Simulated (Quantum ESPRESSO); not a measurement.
**Carriers in GaAs (2H polytype, cell built by hand)**

Aim: where do the bands of GaAs (2H polytype, cell built by hand) have their extrema, how heavy are electrons and holes, and what Seebeck coefficient follows?

Method: DFT PBEsol, scalar-relativistic, plane waves, GBRV ultrasoft pseudopotentials, in Quantum ESPRESSO 7.5.

**1. The structure**

It takes space group P6_3mc (No. 186, hexagonal). The conventional cell has a = 3.998 Å, b = 3.998 Å, c = 6.529 Å, α = 90.00°, β = 90.00°, γ = 120.00°. Nearest to Ga lie 4 As at 2.45 Å. As has 4 Ga at 2.45 Å nearest. Farther neighbours are not listed.

**2. A first look on a coarse mesh**

A cheap first run: it tells metal from semiconductor and sets the mesh and the occupations of what follows.

probe.in reads:

```
 &control
    calculation='scf',
    prefix='x',
    outdir='./tmp',
    pseudo_dir='./pseudo',
    tprnfor=.true.,
    tstress=.true.,
    verbosity='high',
 /
 &system
    ibrav=0,
    nat=4,
    ntyp=2,
    ecutwfc=45.0,
    ecutrho=270.0,
    occupations='smearing',
    smearing='gaussian',
    degauss=0.01,
 /
 &electrons
    conv_thr=1.0d-07,
    mixing_beta=0.7,
    electron_maxstep=100,
 /
ATOMIC_SPECIES
 Ga     69.7230  Ga.upf
 As     74.9216  As.upf
CELL_PARAMETERS angstrom
     3.998000000    0.000000000    0.000000000
    -1.999000000    3.462370000    0.000000000
     0.000000000    0.000000000    6.528707000
ATOMIC_POSITIONS crystal
 Ga     0.333333000   0.666667000   0.000000000
 Ga     0.666667000   0.333333000   0.500000000
 As     0.333333000   0.666667000   0.375000000
 As     0.666667000   0.333333000   0.875000000
K_POINTS automatic
 6 6 4 0 0 0
```

The run is started by

```console
$ OMP_NUM_THREADS=1 mpirun -n 4 pw.x -nk 4 -in probe.in > probe.out
```

Log:

```text
Program PWSCF v.7.5

     This program is part of the open-source Quantum ESPRESSO suite
     for quantum simulation of materials; please cite
         "P. Giannozzi et al., J. Phys.:Condens. Matter 21 395502 (2009);
         "P. Giannozzi et al., J. Phys.:Condens. Matter 29 465901 (2017);
         "P. Giannozzi et al., J. Chem. Phys. 152 154105 (2020);
     in publications or presentations arising from this work. More details at

     Message from routine setup:
     using ibrav=0 with symmetry is DISCOURAGED, use correct ibrav instead

     G-vector sticks info
     --------------------
     sticks:   dense  smooth     PW     G-vecs:    dense   smooth      PW
     Sum        1069     703    211                45689    24827    3995

     Using Slab Decomposition

     bravais-lattice index     =            0
     lattice parameter (alat)  =       7.5551  a.u.
     unit-cell volume          =     609.8739 (a.u.)^3
     number of atoms/cell      =            4
     number of atomic types    =            2
     number of electrons       =        48.00
     number of Kohn-Sham states=           29
     kinetic-energy cutoff     =      45.0000  Ry
     charge density cutoff     =     270.0000  Ry
     scf convergence threshold =      1.0E-07
     mixing beta               =       0.7000
     number of iterations used =            8  plain     mixing
     Exchange-correlation= SLA  PW   PSX  PSC
                           (   1   4  10   8   0   0   0)

     celldm(1)=   7.555125  celldm(2)=   0.000000  celldm(3)=   0.000000
     celldm(4)=   0.000000  celldm(5)=   0.000000  celldm(6)=   0.000000

     crystal axes: (cart. coord. in units of alat)
               a(1) = (   1.000000   0.000000   0.000000 )
               a(2) = (  -0.500000   0.866026   0.000000 )
               a(3) = (   0.000000   0.000000   1.632993 )

     reciprocal axes: (cart. coord. in units 2 pi/alat)
               b(1) = (  1.000000  0.577350 -0.000000 )
               b(2) = (  0.000000  1.154700  0.000000 )
               b(3) = (  0.000000 -0.000000  0.612372 )

     PseudoPot. # 1 for Ga read from file:
     ./pseudo/Ga.upf
     Pseudo is Ultrasoft + core correction, Zval = 19.0
     Using radial grid of  871 points,  6 beta functions with:
                l(1) =   0
                l(2) =   0
                l(3) =   1
                l(4) =   1
                l(5) =   2
                l(6) =   2
     Q(r) pseudized with  8 coefficients,  rinner =    1.250   1.250   1.250
                                                       1.250   1.250

     PseudoPot. # 2 for As read from file:
     ./pseudo/As.upf
     Pseudo is Ultrasoft + core correction, Zval =  5.0
     Using radial grid of  875 points,  6 beta functions with:
                l(1) =   0
                l(2) =   0
                l(3) =   1
                l(4) =   1
                l(5) =   2
                l(6) =   2
     Q(r) pseudized with  8 coefficients,  rinner =    1.300   1.300   1.300
                                                       1.300   1.300

     atomic species   valence    mass     pseudopotential
     Ga               19.00    69.72300     Ga( 1.00)
     As                5.00    74.92160     As( 1.00)

     12 Sym. Ops. (no inversion) found ( 6 have fractional translation)

                                    s                        frac. trans.

      isym =  1     identity

 cryst.   s( 1) = (     1          0          0      )
                  (     0          1          0      )
                  (     0          0          1      )

 cart.    s( 1) = (  1.0000000  0.0000000  0.0000000 )
                  (  0.0000000  1.0000000  0.0000000 )
                  (  0.0000000  0.0000000  1.0000000 )

      isym =  2     180 deg rotation - cart. axis [0,0,1]

 cryst.   s( 2) = (    -1          0          0      )    f =(  0.0000000 )
                  (     0         -1          0      )       (  0.0000000 )
                  (     0          0          1      )       (  0.5000000 )

 cart.    s( 2) = ( -1.0000000  0.0000000  0.0000000 )    f =(  0.0000000 )
                  (  0.0000000 -1.0000000  0.0000000 )       (  0.0000000 )
                  (  0.0000000  0.0000000  1.0000000 )       (  0.8164966 )

      isym =  3      60 deg rotation - cryst. axis [0,0,1]

 cryst.   s( 3) = (     1          1          0      )    f =(  0.0000010 )
                  (    -1          0          0      )       (  0.0000000 )
                  (     0          0          1      )       (  0.5000000 )

 cart.    s( 3) = (  0.5000000 -0.8660253  0.0000000 )    f =(  0.0000010 )
                  (  0.8660255  0.5000000  0.0000000 )       (  0.0000000 )
                  (  0.0000000  0.0000000  1.0000000 )       (  0.8164966 )

      isym =  4      60 deg rotation - cryst. axis [0,0,-1]

 cryst.   s( 4) = (     0         -1          0      )    f =(  0.0000000 )
                  (     1          1          0      )       ( -0.0000010 )
                  (     0          0          1      )       (  0.5000000 )

 cart.    s( 4) = (  0.5000000  0.8660253  0.0000000 )    f =(  0.0000005 )
                  ( -0.8660255  0.5000000  0.0000000 )       ( -0.0000009 )
                  (  0.0000000  0.0000000  1.0000000 )       (  0.8164966 )

      isym =  5     120 deg rotation - cryst. axis [0,0,1]

 cryst.   s( 5) = (     0          1          0      )
                  (    -1         -1          0      )
                  (     0          0          1      )

 cart.    s( 5) = ( -0.5000000 -0.8660253  0.0000000 )
                  (  0.8660255 -0.5000000  0.0000000 )
                  (  0.0000000  0.0000000  1.0000000 )

      isym =  6     120 deg rotation - cryst. axis [0,0,-1]

 cryst.   s( 6) = (    -1         -1          0      )
                  (     1          0          0      )
                  (     0          0          1      )

 cart.    s( 6) = ( -0.5000000  0.8660253  0.0000000 )
                  ( -0.8660255 -0.5000000  0.0000000 )
                  (  0.0000000  0.0000000  1.0000000 )

      isym =  7     inv. 180 deg rotation - cart. axis [0,1,0]

 cryst.   s( 7) = (     1          0          0      )    f =(  0.0000010 )
                  (    -1         -1          0      )       (  0.0000000 )
                  (     0          0          1      )       (  0.5000000 )

 cart.    s( 7) = (  1.0000000  0.0000000  0.0000000 )    f =(  0.0000010 )
                  (  0.0000000 -1.0000000  0.0000000 )       (  0.0000000 )
                  (  0.0000000  0.0000000  1.0000000 )       (  0.8164966 )

[...]
k = 0.0000-0.5774 0.1531 (  3124 PWs)   bands (ev):

[...]
occupation numbers
[...]
k = 0.0000-0.5774-0.3062 (  3120 PWs)   bands (ev):

[...]
occupation numbers
[...]
k = 0.1667 0.2887 0.0000 (  3116 PWs)   bands (ev):

[...]
occupation numbers
[...]
k = 0.1667 0.2887 0.1531 (  3105 PWs)   bands (ev):

[...]
occupation numbers
[...]
k = 0.1667 0.2887-0.3062 (  3110 PWs)   bands (ev):

[...]
occupation numbers
[...]
k = 0.1667 0.4811 0.0000 (  3100 PWs)   bands (ev):

[...]
occupation numbers
[...]
k = 0.1667 0.4811 0.1531 (  3119 PWs)   bands (ev):

[...]
occupation numbers
[...]
k = 0.1667 0.4811-0.3062 (  3126 PWs)   bands (ev):

[...]
9.2878   9.2878  11.1665  11.1665  12.8595

     occupation numbers
[...]
0.0000   0.0000   0.0000   0.0000   0.0000

          k = 0.3333 0.5774 0.0000 (  3096 PWs)   bands (ev):

[...]
9.3684  12.0248  12.0249  13.5529  13.5530

     occupation numbers
[...]
0.0000   0.0000   0.0000   0.0000   0.0000

          k = 0.3333 0.5774 0.1531 (  3102 PWs)   bands (ev):

[...]
10.1400  10.5328  10.5329  13.2738  13.2739

     occupation numbers
[...]
1.0000   1.0000   1.0000   1.0000   1.0000   1.0000   1.0000   1.0000
     1.0000   1.0000   1.0000   1.0000   1.0000   1.0000   1.0000   1.0000
     0.0000   0.0000   0.0000   0.0000   0.0000

          k = 0.3333 0.5774-0.3062 (  3114 PWs)   bands (ev):

   -86.9816 -86.9816 -86.9801 -86.9801 -86.9801 -86.9800  -7.6865  -7.6865
    -7.5597  -7.5597  -7.5595  -7.5595  -7.5146  -7.5146  -7.5140  -7.5140
    -3.2421  -3.2420   0.4490   0.4491   3.3338   3.3338   5.5221   5.5222
     9.2924   9.2925  11.9509  11.9509  13.3536

     occupation numbers
     1.0000   1.0000   1.0000   1.0000   1.0000   1.0000   1.0000   1.0000
     1.0000   1.0000   1.0000   1.0000   1.0000   1.0000   1.0000   1.0000
     1.0000   1.0000   1.0000   1.0000   1.0000   1.0000   1.0000   1.0000
     0.0000   0.0000   0.0000   0.0000   0.0000

     the Fermi energy is     7.4927 ev

!    total energy              =    -910.03757943 Ry
     estimated scf accuracy    <          6.6E-11 Ry
     smearing contrib. (-TS)   =      -0.00000500 Ry
     internal energy E=F+TS    =    -910.03757443 Ry

     The total energy is F=E-TS. E is the sum of the following terms:
     one-electron contribution =    -814.79769158 Ry
     hartree contribution      =     422.88931349 Ry
     xc contribution           =    -158.62230674 Ry
     ewald contribution        =    -359.50688959 Ry

     convergence has been achieved in  11 iterations

     Forces acting on atoms (cartesian axes, Ry/au):

     atom    1 type  1   force =     0.00000000    0.00000000   -0.00051692
     atom    2 type  1   force =     0.00000000    0.00000000   -0.00051692
     atom    3 type  2   force =     0.00000000    0.00000000    0.00051692
     atom    4 type  2   force =     0.00000000    0.00000000    0.00051692
     The non-local contrib.  to forces
     atom    1 type  1   force =     0.00000000   -0.00000000   -0.01529256
     atom    2 type  1   force =     0.00000000    0.00000000   -0.01529256
     atom    3 type  2   force =     0.00000000   -0.00000000   -0.00644270
     atom    4 type  2   force =    -0.00000000   -0.00000000   -0.00644270
     The ionic contribution  to forces
     atom    1 type  1   force =     0.00003146   -0.00001587    0.13193028
     atom    2 type  1   force =    -0.00003146    0.00001587    0.13193028
     atom    3 type  2   force =     0.00002668   -0.00001363   -0.13193028
     atom    4 type  2   force =    -0.00002668    0.00001363   -0.13193028
     The local contribution  to forces
     atom    1 type  1   force =     0.00110950   -0.00064209   -0.11721812
     atom    2 type  1   force =    -0.00332851    0.00192323   -0.11723310
     atom    3 type  2   force =     0.00001390   -0.00000950    0.13957733
     atom    4 type  2   force =    -0.00004171    0.00002556    0.13958343
     The core correction contribution to forces
[...]
The Hubbard contrib.    to forces
     atom    1 type  1   force =     0.00000000    0.00000000    0.00000000
     atom    2 type  1   force =     0.00000000    0.00000000    0.00000000
     atom    3 type  2   force =     0.00000000    0.00000000    0.00000000
     atom    4 type  2   force =     0.00000000    0.00000000    0.00000000
     The SCF correction term to forces
     atom    1 type  1   force =    -0.00000001    0.00000001   -0.00001274
     atom    2 type  1   force =     0.00000003   -0.00000001   -0.00001274
     atom    3 type  2   force =    -0.00000000    0.00000000   -0.00000162
     atom    4 type  2   force =     0.00000000   -0.00000000   -0.00000162

     Total force =     0.001034     Total SCF correction =     0.000018

     Computing stress (Cartesian axis) and pressure

          total   stress  (Ry/bohr**3)                   (kbar)     P=        0.42
  -0.00002075  -0.00000000   0.00000000           -3.05       -0.00        0.00
   0.00000000  -0.00002075   0.00000000            0.00       -3.05        0.00
  -0.00000000  -0.00000000   0.00005008           -0.00       -0.00        7.37

     kinetic stress (kbar)   8750.14      0.00      0.00
                                0.00   8750.14     -0.00
                                0.00     -0.00   8754.24

     local   stress (kbar)  -7524.76     -0.04     -0.00
                               -0.04  -7524.81      0.00
                               -0.00      0.00  -8812.62

     nonloc. stress (kbar)   1411.75     -0.00      0.00
                               -0.00   1411.75      0.00
                                0.00      0.00   1415.66

     hartree stress (kbar)  33823.45     -0.00      0.00
                               -0.00  33823.45     -0.00
                                0.00     -0.00  34356.43

     exc-cor stress (kbar)   9898.26      0.00      0.00
                                0.00   9898.26     -0.00
                                0.00     -0.00   9898.46

     corecor stress (kbar) -17204.71     -0.00     -0.00
                               -0.00 -17204.71      0.00
                               -0.00      0.00 -17204.01

     ewald   stress (kbar) -29157.19      0.06     -0.00
                                0.06 -29157.13      0.00
                               -0.00      0.00 -28400.80

     hubbard stress (kbar)      0.00      0.00      0.00
                                0.00      0.00      0.00
                                0.00      0.00      0.00

     DFT-D   stress (kbar)      0.00      0.00      0.00
[...]
XDM     stress (kbar)      0.00      0.00      0.00
[...]
dft-nl  stress (kbar)      0.00      0.00      0.00
                                0.00      0.00      0.00
                                0.00      0.00      0.00

     TS-vdW  stress (kbar)      0.00      0.00      0.00
                                0.00      0.00      0.00
                                0.00      0.00      0.00

     MDB     stress (kbar)      0.00      0.00      0.00
                                0.00      0.00      0.00
                                0.00      0.00      0.00

     3D-RISM stress (kbar)      0.00      0.00      0.00
                                0.00      0.00      0.00
                                0.00      0.00      0.00

     Writing all to output data dir ./tmp/x.save/ :
     XML data file, charge density, pseudopotentials, collected wavefunctions

   JOB DONE.
```

It took 17 s on 4 MPI ranks of Intel Xeon at 2.70GHz, shared host; peak memory 0.12 GiB.

This step gave:

```
free energy                  : -12381.6920 eV
energy per atom              : -3095.4230 eV
volume per atom              : 22.59 Å³
pressure                     : 0.04233 GPa
gap on the ground-state mesh : 0.4828 eV
```

The cell starts near rest (0.0 GPa), and the mesh shows a gap of 0.48 eV.

[end of part 1 of 7]

[Launcher and loader lines and one remark on files are left out of these logs.]

[Logs are printed without paths, hosts, clocks, repeated set-up lines and the standing remarks that a program may print on its own settings, such as how far it seeks lower states.]

[Hosts, paths, dates, database ids (printed as entryN), source tags and the programs' standing remarks are cut or masked in the printed files.]
